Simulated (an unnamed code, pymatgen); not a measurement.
# Simulating diffraction from Ta2Te2S

Aim: the powder lines of Ta2Te2S, from the structure by a short script. A made-up structure: cell and coordinates come from a PBE relaxation of a made-up starting structure.

Library: pymatgen 2026.9.24; kinematic powder neutron diffraction, constant wavelength, bound coherent scattering lengths of natural elements, Lorentz factor 1/(sin² θ cos θ), nuclear scattering alone.

## Run 1: neutrons of λ = 2.52 Å

File POSCAR:

```
sample
1.0
    3.8001770700     0.0000000000     0.0000000000
   -1.9000885400     3.2910498800     0.0000000000
    0.0000000000     0.0000000000    29.9343493100
Ta Te S
6 6 3
Direct
0.66666667 0.33333333 0.70522000
0.66666667 0.33333333 0.96145000
0.33333333 0.66666667 0.03855000
0.33333333 0.66666667 0.29478000
0.00000000 0.00000000 0.37189000
0.00000000 0.00000000 0.62811000
0.00000000 0.00000000 0.76698000
0.33333333 0.66666667 0.89969000
0.66666667 0.33333333 0.10031000
0.00000000 0.00000000 0.23302000
0.33333333 0.66666667 0.43364000
0.66666667 0.33333333 0.56636000
0.00000000 0.00000000 0.00000000
0.66666667 0.33333333 0.33333333
0.33333333 0.66666667 0.66666667
```

run.py:

```python
from pymatgen.analysis.diffraction.neutron import NDCalculator
from pymatgen.core import Structure

s = Structure.from_file("POSCAR")
print(s.composition.formula, "|", len(s), "sites | density %.3f g/cm^3" % s.density)
calc = NDCalculator(wavelength=2.52)
pat = calc.get_pattern(s, two_theta_range=(0, 80))
print("2theta      d       I   hkl x multiplicity")
for tt, d, i, hkls in zip(pat.x, pat.d_hkls, pat.y, pat.hkls):
    if i >= 1:
        print("%7.3f %7.4f %7.2f  " % (tt, d, i) + " ".join("(" + " ".join(map(str, h["hkl"])) + ")x%d" % h["multiplicity"] for h in hkls))
```

```console
$ python run.py
```

```text
Ta6 Te6 S3 | 15 sites | density 8.638 g/cm^3
2theta      d       I   hkl x multiplicity
 14.509  9.9781   73.49  (0 0 0 3)x2
 29.257  4.9891    4.86  (0 0 0 6)x2
 44.522  3.3260    1.90  (0 0 0 9)x2
 45.308  3.2713    8.48  (1 0 -1 1)x12
 46.158  3.2143   22.17  (1 0 -1 2)x12
 51.811  2.8840   68.66  (1 0 -1 5)x12
 57.777  2.6081   48.42  (1 0 -1 7)x12
 60.677  2.4945    3.07  (0 0 0 12)x2
 61.311  2.4712  100.00  (1 0 -1 8)x12
 69.360  2.2144    4.28  (1 0 -1 10)x12
 73.854  2.0972    1.91  (1 0 -1 11)x12
 78.304  1.9956   18.15  (0 0 0 15)x2
```

Time and hardware: 1.4 s on 4 threads of Arm Neoverse V2, with other jobs on the host, peak memory 0.18 GiB.

12 lines are printed; the strongest is 018 at 61.31° (d = 2.471 Å).

**Reading.** The cell of run 1 is trigonal, R-3m. All indices obey -h+k+l=3n, so the lattice is rhombohedrally centred (R). The space group sets no further condition on zones or rows. Absences alone leave R3, R-3, R32, R3m and R-3m; intensities must choose among them. pymatgen writes hexagonal indices with four numbers and prints one member of each family of equal d, which need not be the member that the centring allows; its multiplicities count absent members too.

[Logs are printed without paths, hosts, clocks, repeated set-up lines and the standing remarks that a program may print on its own settings, such as how far it seeks lower states.]

[A formula made up here can match a known compound.]
